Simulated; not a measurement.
# Se on Al(111), fcc start, 2x2 cell: work function, bands and core levels, part 4 of 4

Wanted: core-level shifts and unfolded surface bands for Se on Al(111), fcc start, 2x2 cell.

DFT, PBE, plane-wave PAW, default files, scalar-relativistic.

So far, work function, upper face (eV): step 2 (the clean face) 4.02; step 3 (relaxation) 4.42.

## (4) Bands by layer (continued)

Shapes are the site's partial DOS without matrix elements, which overweights lines from ligand s bands. Emission peaks, by row:

| line | energy (eV) | height (%) |
| --- | --- | --- |
| Se K-beta valence | -3.4 | 100 |
| Se K-beta valence, E along x | -3.3 | 103.5 |
| Se K-beta valence, E along y | -3.3 | 103.5 |
| Se K-beta valence, E along z | -3.6 | 93.74 |
| Se L3-N1 | -13.5 | 100 |
| Se L3-N1 | -5.4 | 10 |
| Al K-beta | -13.45 | 5.962 |
| Al K-beta | -2.85 | 95.8 |
| Al K-beta | -2.1 | 100 |
| Al K-beta | -1.05 | 90.68 |
| Al K-beta, E along x | -13.45 | 5.451 |
| Al K-beta, E along x | -3.85 | 86.53 |
| Al K-beta, E along x | -2.8 | 93.53 |
| Al K-beta, E along x | -2.05 | 99.45 |
| Al K-beta, E along x | -1.05 | 85.53 |
| Al K-beta, E along y | -13.45 | 5.451 |
| Al K-beta, E along y | -3.85 | 86.53 |
| Al K-beta, E along y | -2.8 | 93.53 |
| Al K-beta, E along y | -2.05 | 99.45 |
| Al K-beta, E along y | -1.05 | 85.53 |
| Al K-beta, E along z | -13.5 | 6.989 |
| Al K-beta, E along z | -7.4 | 45.02 |
| Al K-beta, E along z | -2.95 | 100.6 |
| Al K-beta, E along z | -2.2 | 102.3 |
| Al K-beta, E along z | -0.8 | 101.5 |
| Al L2,3 | -13.5 | 6.25 |
| Al L2,3 | -7.6 | 64.7 |
| Al L2,3 | -7.05 | 64.18 |
| Al L2,3 | -5.4 | 94.4 |
| Al L2,3 | -3.95 | 77.77 |
| Al L2,3 | -3 | 80.57 |
| Al L2,3 | -2 | 72.32 |
| Al L2,3 | -0.3 | 100 |

The spectra weight each projected shell by its atomic cross section (Dirac–Hartree–Slater) and angular factor, for unpolarised light with the analyser at 45° from the beam. Broadening, on top of any smearing of the DOS itself: a Gaussian of 0.1 eV and a Lorentzian of 0.05 eV plus 0.05 times the binding energy (full widths), Fermi edge at 300 K. Each atom is damped by exp[−depth/(λ cos θ)], θ = 30° from the normal, λ from the universal curve. Curves are cut 10 eV under the photon energy, above any shell that the free atom's threshold puts out of reach, or at the lower edge of the window: 11.2 eV at 21.2 eV, 15.5 eV at 60 eV, 15.5 eV at 900 eV, 15.5 eV at 1486.7 eV and 15.5 eV at 9251.7 eV. Dipole terms alone, which is rough above 3 keV; no background, satellites or final-state effects.

How the area divides among the shells (%):

| shell | 21.2 eV | 60 eV | 900 eV | 1486.7 eV | 9251.7 eV |
| --- | --- | --- | --- | --- | --- |
| Se 4s | 0.0 | 8.7 | 15.5 | 18.5 | 39.0 |
| Se 4p | 75.5 | 14.3 | 30.9 | 32.0 | 23.3 |
| Al 3s | 10.5 | 27.0 | 37.4 | 38.5 | 35.7 |
| Al 3p | 13.9 | 50.0 | 16.2 | 11.0 | 2.0 |

Cross sections used, in Mb an electron:

| shell | 21.2 eV | 60 eV | 900 eV | 1486.7 eV | 9251.7 eV |
| --- | --- | --- | --- | --- | --- |
| Se 4s | - | 0.091 | 0.0026 | 0.0011 | 2.4e-5 |
| Se 4p | 2.0 | 0.044 | 0.0020 | 6.9e-4 | 4.9e-6 |
| Al 3s | 0.15 | 0.11 | 0.0011 | 3.5e-4 | 2.9e-6 |
| Al 3p | 0.070 | 0.084 | 1.9e-4 | 4.0e-5 | 5.9e-8 |

Regions along c: top from 13.3 to 20.3 Å, middle from 10.2 to 13.3 Å, bottom from 3.5 to 10.2 Å.

States with weight above 0.08 nearest the zero at K of the zone, within the window kept, -7.9 to 3.8 eV (levels that the program groups as degenerate share a row):

| E (eV) | weight, total | weight, top | weight, middle | weight, bottom |
| --- | --- | --- | --- | --- |
| -1.88 | 0.88 | 0.18 | 0.29 | 0.41 |
| -1.02 | 0.20 | 0.14 | 0.03 | 0.03 |
| -0.97 | 0.45 | 0.09 | 0.14 | 0.22 |
| -0.95 | 0.72 | 0.36 | 0.22 | 0.13 |
| -0.49 | 0.75 | 0.13 | 0.19 | 0.42 |
| 0.53 | 0.86 | 0.22 | 0.24 | 0.40 |
| 0.54 | 0.23 | 0.11 | 0.07 | 0.04 |
| 1.43 | 0.25 | 0.11 | 0.07 | 0.07 |
| 1.46 | 0.25 | 0.07 | 0.04 | 0.13 |
| 1.84 | 0.73 | 0.15 | 0.24 | 0.34 |

States with weight above 0.08 nearest the zero at Γ of the zone, within the window kept, -7.9 to 3.8 eV (levels that the program groups as degenerate share a row):

| E (eV) | weight, total | weight, top | weight, middle | weight, bottom |
| --- | --- | --- | --- | --- |
| -5.81 | 0.93 | 0.24 | 0.24 | 0.45 |
| -4.31 | 0.09 | 0.07 | 0.01 | 0.01 |
| -3.50 | 0.56 | 0.16 | 0.15 | 0.25 |
| -3.05 | 0.36 | 0.12 | 0.10 | 0.14 |
| -1.01 | 0.20 | 0.08 | 0.04 | 0.07 |
| -0.34 | 0.73 | 0.23 | 0.15 | 0.35 |
| 1.22 | 0.13 | 0.08 | 0.01 | 0.04 |
| 2.31 | 0.86 | 0.21 | 0.16 | 0.46 |
| 3.50 | 0.44 | 0.38 | 0.00 | 0.00 |

States with weight above 0.08 nearest the zero at M of the zone, within the window kept, -7.9 to 3.8 eV (levels that the program groups as degenerate share a row):

| E (eV) | weight, total | weight, top | weight, middle | weight, bottom |
| --- | --- | --- | --- | --- |
| -2.15 | 0.32 | 0.09 | 0.09 | 0.14 |
| -1.56 | 0.66 | 0.20 | 0.17 | 0.29 |
| -1.01 | 0.27 | 0.07 | 0.09 | 0.11 |
| -0.34 | 0.09 | 0.03 | 0.03 | 0.04 |
| -0.09 | 0.32 | 0.11 | 0.09 | 0.12 |
| 0.01 | 0.67 | 0.15 | 0.17 | 0.34 |
| 0.70 | 0.66 | 0.19 | 0.16 | 0.31 |
| 1.22 | 0.29 | 0.07 | 0.06 | 0.16 |
| 2.14 | 0.32 | 0.09 | 0.09 | 0.14 |
| 2.21 | 0.67 | 0.20 | 0.18 | 0.28 |

The largest force component on a free atom is 0.038 eV/Å, a little over the usual target of 0.03 eV/Å. At the Fermi level the DOS is 6.95 states/eV a cell, and on the broadened curves Al 3p holds 63 % of the total there.

## (5) Core levels by total-energy differences

XPS shifts tell sites apart. Each chosen atom gets a core hole in a self-consistent pass of its own.

Input file input.yaml:

```yaml
crystal:
  lattice:
    - [5.713422792, 0.0, 0.0]
    - [2.856711396, 4.9479692804, 0.0]
    - [0.0, 0.0, 23.5474852626]
  atoms:
    - { symbol: Se_h, position: [0.1666788904, 0.1666662912, 0.6928041019] }
    - { symbol: Al, position: [-0.0075832904, -0.0075913975, 0.615975465] }
    - { symbol: Al_h, position: [0.5151878487, -0.0075905402, 0.6159764498] }
    - { symbol: Al, position: [-0.0075828779, 0.5151806452, 0.6159759708] }
    - { symbol: Al_h, position: [0.5000081985, 0.4999996105, 0.6089688749] }
    - { symbol: Al, position: [0.8385205858, 0.3307429661, 0.5166668482] }
    - { symbol: Al, position: [0.3307507815, 0.3307440067, 0.5166676151] }
    - { symbol: Al, position: [0.8333376897, 0.8333332712, 0.5115497381] }
    - { symbol: Al, position: [0.33075035, 0.8385125895, 0.5166672487] }
    - { symbol: Al_h, position: [0.166666667, 0.166666667, 0.417560303] }
    - { symbol: Al, position: [0.666666667, 0.166666667, 0.417560303] }
    - { symbol: Al, position: [0.166666667, 0.666666667, 0.417560303] }
    - { symbol: Al, position: [0.666666667, 0.666666667, 0.417560303] }
    - { symbol: Al, position: [0.0, 0.0, 0.318505349] }
    - { symbol: Al, position: [0.5, 0.0, 0.318505349] }
    - { symbol: Al, position: [0.0, 0.5, 0.318505349] }
    - { symbol: Al, position: [0.5, 0.5, 0.318505349] }
kpoints:
  mp_grid: { grid: [12, 12, 1] }
scf:
  occupations: { method: fermi_dirac, width: 0.05 }
  n_extra_bands: 14
hamiltonian:
  xc: pbe
  pseudopotentials: { kind: paw }
output:
  forces: true
  write_potential: true
  volumetric_format: []
  core_levels:
    shells: { Se_h: "3d", Al_h: "2p" }
    counted_from: fermi_level
    add_spin: false
efield:
  axis: 3
  dipole_correction: true
```

Command:

```sh
dft run input.yaml --threads 4 --pin off --max-ram 12288MiB --backend cpu --events-out ev --progress --plain --runs-dir out
```

Numbers of over 12 decimals in the logs are rounded to 6 here.

Output:

```text
[...]
Crystal: 17 atoms, lattice volume = 665.684 Å³
Basis set: ecut = 420 eV, 13099 PW (Γ), exchange–correlation on 80×80×320 points (8 copies of the dense FFT grid, shifted against one another)
Bands: 46, of which v1, the nominal top of the filled ones, is band 32 counted from 1 (31 counted from 0)
Symmetry: 2 space group operations
[...]
k-points: 43 of 144 (time reversal used)
[...]
SCF iter   1: F=—  HF=-14067.882808 eV  |F-HF|=—  |Δ(HF+E_count)|=         —  Δρ=1.66e-3  dr2=2.73e-1  ethr=1.77e-3  p=-0.116 e·Å  D=-3.15e-2 V/Å  ΔV_dip=0.74 eV  dr2_dipole=9.67e-2  V_vac-E_F(+/−)=4.68/3.94 eV  ⟨swp⟩=9.8  Hψ=11350  notcnv=0  defer=27
[...]
SCF iter   7: F=-14067.868045 eV  HF=-14067.868045 eV  |F-HF|=1.20e-8  |Δ(HF+E_count)|=   3.53e-7  Δρ=1.41e-6  dr2=4.14e-8  ethr=1.56e-10  p=-0.060 e·Å  D=-1.62e-2 V/Å  ΔV_dip=0.38 eV  dr2_dipole=4.57e-9  V_vac-E_F(+/−)=4.43/4.05 eV  ⟨swp⟩=28.6  Hψ=17996  notcnv=0
SCF 1 converged in 7 iterations: F = -14067.868045 eV  dr2 = 4.14e-8
[...]
── core hole 1/4: 3d of Se_h 0 ──
── 3d of Se_h 0: 53.966 eV over the cell without the hole, in 9 iterations ──
── core hole 2/4: 2p of Al_h 2 ──
── 2p of Al_h 2: 73.166 eV over the cell without the hole, in 9 iterations ──
── core hole 3/4: 2p of Al_h 4 ──
── 2p of Al_h 4: 72.758 eV over the cell without the hole, in 9 iterations ──
── core hole 4/4: 2p of Al_h 9 ──
── 2p of Al_h 9: 72.967 eV over the cell without the hole, in 9 iterations ──
SCF converged after 7 iterations
Free energy (F): -14067.868045 eV
[...]
Internal energy: -14067.808627 eV  (E = F + TS)
E sigma→0 (E₀):  -14067.838336 eV
Entropy (-TS):   -0.059418 eV (-3.495 meV/atom)
Fermi energy:    1.105922 eV
Dipole field:    D = -0.016186 V/Å  (p = -0.059544 e·Å, saw-weighted, corrected)
Work function:   Φ+ = 4.4312 eV   Φ− = 4.0500 eV
[...]
--- Forces (eV/Å), atoms counted from 1 ---
  atom   1  Se_h    -0.00009207     0.00005316    -0.01051218
  atom   2  Al      -0.03316038    -0.01913244     0.03746073
  atom   3  Al_h     0.03324574    -0.01919444     0.03735011
  atom   4  Al      -0.00001101     0.03828395     0.03746073
  atom   5  Al_h     0.00000555    -0.00000321     0.02828834
  atom   6  Al      -0.00917254     0.00529577     0.01937555
  atom   7  Al       0.00912207     0.00528913     0.01932035
  atom   8  Al       0.00001014    -0.00000585     0.02240973
  atom   9  Al      -0.00001949    -0.01054451     0.01932035
  atom  10  Al_h     0.00002101    -0.00001213     0.16428619
  atom  11  Al       0.00000882     0.10136770    -0.02627523
  atom  12  Al       0.08782094    -0.05070344    -0.02626786
  atom  13  Al      -0.08778260    -0.05069149    -0.02627523
  atom  14  Al      -0.04383111    -0.02530430    -0.05628817
  atom  15  Al       0.04383548    -0.02530842    -0.05628406
  atom  16  Al      -0.00000139     0.05061101    -0.05628817
  atom  17  Al       0.00000080    -0.00000046    -0.12711194
  max |Σ_I F_I| component: 3.08e-5 eV/Å
--- Band table (eV; the first three rows and the last of 43) ---
  k-point 0: bands = [... 28 lower, -1.0486, -0.4511, -0.4511, 0.0921, 0.7627, 1.0142, 1.1206, 1.1206, ... 10 higher]
  k-point 1: bands = [... 28 lower, -0.8530, -0.3430, -0.3080, 0.3098, 0.5311, 0.8412, 1.0665, 1.4169, ... 10 higher]
  k-point 2: bands = [... 28 lower, -0.6143, -0.0574, -0.0524, 0.3327, 0.7851, 0.9954, 1.0051, 1.4297, ... 10 higher]
  k-point 42: bands = [... 28 lower, 0.4636, 0.5762, 0.9748, 1.3773, 1.6180, 1.6654, 1.7273, 1.9824, ... 10 higher]
--- Core levels from the Fermi level (as output.core_levels.counted_from types it; a hole's nearest image at 5.7 Å) ---
  the holes have no spin, as output.core_levels.add_spin types it
  atom         alike  shell      binding/eV   shift/eV difference/eV images/eV   SCF
  Se_h 0           1     3d          53.966     +0.000        53.966         –     9
  Al_h 2           1     2p          73.166     +0.000        73.166         –     9
  Al_h 4           1     2p          72.758     -0.409        72.758         –     9
  Al_h 9           1     2p          72.967     -0.199        72.967         –     9
  the dataset of Se_h with a 3d hole: scattering error 0.004 eV; free atom: scalar-relativistic, large and small components
  the two lines of Se_h's 3d: 3d3/2 +0.507 eV and 3d5/2 -0.338 eV off its levels, 2 : 3 in strength
  the dataset of Al_h with a 2p hole: scattering error 0.001 eV (0.004 eV in the local channel); free atom: scalar-relativistic, large and small components
  the two lines of Al_h's 2p: 2p1/2 +0.276 eV and 2p3/2 -0.138 eV off its levels, 1 : 2 in strength
```

Run time: 3.2 min. Hardware: 4 threads of Arm Neoverse V2, shared host; peak memory 1.7 GiB; 13 min of CPU time.

This step gave:

* symmetry operations: 2

Levels are total-energy differences with one electron taken from the core. The electron goes to the Fermi level, so the difference is a binding energy from E_F. The hole's nearest image is 5.7 Å away, and the holes carry no spin, so absolute levels are rough.

| atom | region | shell | level (eV) | shift (eV) | potential at nucleus, shift (V) | j lines (eV) | doubts |
| --- | --- | --- | --- | --- | --- | --- | --- |
| Se1 | adsorbate | 3d | 53.97 | - | +0.00 | 54.47 / 53.63 | - |
| Al3 | layer 1 | 2p | 73.17 | +0.20 | +0.26 | 73.44 / 73.03 | - |
| Al5 | layer 1 | 2p | 72.76 | -0.21 | -0.27 | 73.03 / 72.62 | - |
| Al10 | layer 3 | 2p | 72.97 | +0.00 | +0.00 | 73.24 / 72.83 | - |

Levels of p, d and f shells are means over their two j lines, weighted by degeneracy; the splitting comes from the atom's own solve. Shifts count from the last listed atom of each element. A higher potential at the nucleus binds core electrons more tightly, so that column is a rough initial-state shift.

The Al 2p lines of the listed atoms alone (other atoms of the cell aren't counted), as Gaussians 0.8 eV wide, no depth weighting. Intensity against Al 2p level; read off at these points:

| Al 2p level (eV) | intensity (%) |
| --- | --- |
| 71.20 | 0.00487 |
| 71.30 | 0.0162 |
| 71.40 | 0.0496 |
| 71.50 | 0.139 |
| 71.60 | 0.359 |
| 71.70 | 0.859 |
| 71.80 | 1.89 |
| 71.90 | 3.85 |
| 72.00 | 7.24 |
| 72.10 | 12.7 |
| 72.20 | 20.6 |
| 72.30 | 31.1 |
| 72.40 | 44.0 |
| 72.50 | 58.4 |
| 72.60 | 72.7 |
| 72.70 | 85.4 |
| 72.80 | 94.7 |
| 72.90 | 99.5 |
| 72.94 | 100.0 |
| 73.00 | 99.1 |
| 73.10 | 93.8 |
| 73.20 | 84.5 |
| 73.30 | 72.4 |
| 73.40 | 59.0 |
| 73.50 | 45.8 |
| 73.60 | 33.8 |
| 73.70 | 23.6 |
| 73.80 | 15.6 |
| 73.90 | 9.71 |
| 74.00 | 5.67 |
| 74.10 | 3.09 |
| 74.20 | 1.57 |
| 74.30 | 0.740 |
| 74.40 | 0.323 |
| 74.50 | 0.131 |
| 74.60 | 0.0487 |
| 74.70 | 0.0167 |
| 74.80 | 0.00528 |

## (6) What came out

```json
{"work function": "4.43 eV (other face 4.05 eV)", "change from the clean face": "+0.41 eV", "Al core shifts among the listed atoms, from the last listed one": "-0.21 to +0.20 eV"}
```

What this shows: The Fermi level of Se on Al(111), fcc start, 2x2 cell lies 4.43 eV (other face 4.05 eV) below the vacuum, a change of +0.41 eV from the clean face. The sign fits the charge transfer: Se is more electronegative than the metal and draws charge outwards, a dipole that raises the barrier. Only the strongest levels a point were stored, too few to count surface states. After relaxation Se1 stands 1.85 Å above the top layer, bonded to 3 Al atoms at 2.50 Å. The bare lower face differs from the lower face of the clean 1×1 slab by 0.02 eV, a measure of the error from mesh and slab. Core shifts: Al -0.21 to +0.20 eV. Among the sites run, the most bound Al 2p level is that of Al3 (layer 1), bonded to 9 Al and 1 Se; the least bound, 0.41 eV shallower, that of Al5 (layer 1), bonded to 9 Al. At 21.2 eV the valence spectrum has its highest listed peaks within 10.8 eV at 0.7 eV (Se 4p), 1.2 eV (Se 4p), 2.2 eV (Se 4p), 3.1 eV (Se 4p) and 3.6 eV (Se 4p). At 1486.7 eV the valence spectrum has its highest listed peaks within 13 eV at 0.7 eV (Al 3s), 1.1 eV (mixed, Al 3s leading), 2.1 eV (Se 4p), 3.1 eV (Se 4p) and 3.6 eV (Se 4p). The shell named is the one with most of the intensity, cross sections included, not always the one with most states there. In the main run, from 1486.7 eV towards hard X-rays the Se 4s share grows by 20 points, as its cross section falls more slowly with photon energy than those of the shells it gains on. The slab's own atoms span 7.0 Å, so bulk bands appear as a few quantum-well levels, and states of the two faces can mix.

[Logs are printed without paths, hosts, clocks, repeated set-up lines and the standing remarks that a program may print on its own settings, such as how far it seeks lower states.]

[Hosts, paths, dates, database ids (printed as entryN), source tags and the programs' standing remarks are cut or masked in the printed files.]

[Maps of the electrostatic potential energy from the program leave out the sawtooth potential of an applied field or a dipole correction, so their vacuum need not be flat; work functions include it.]
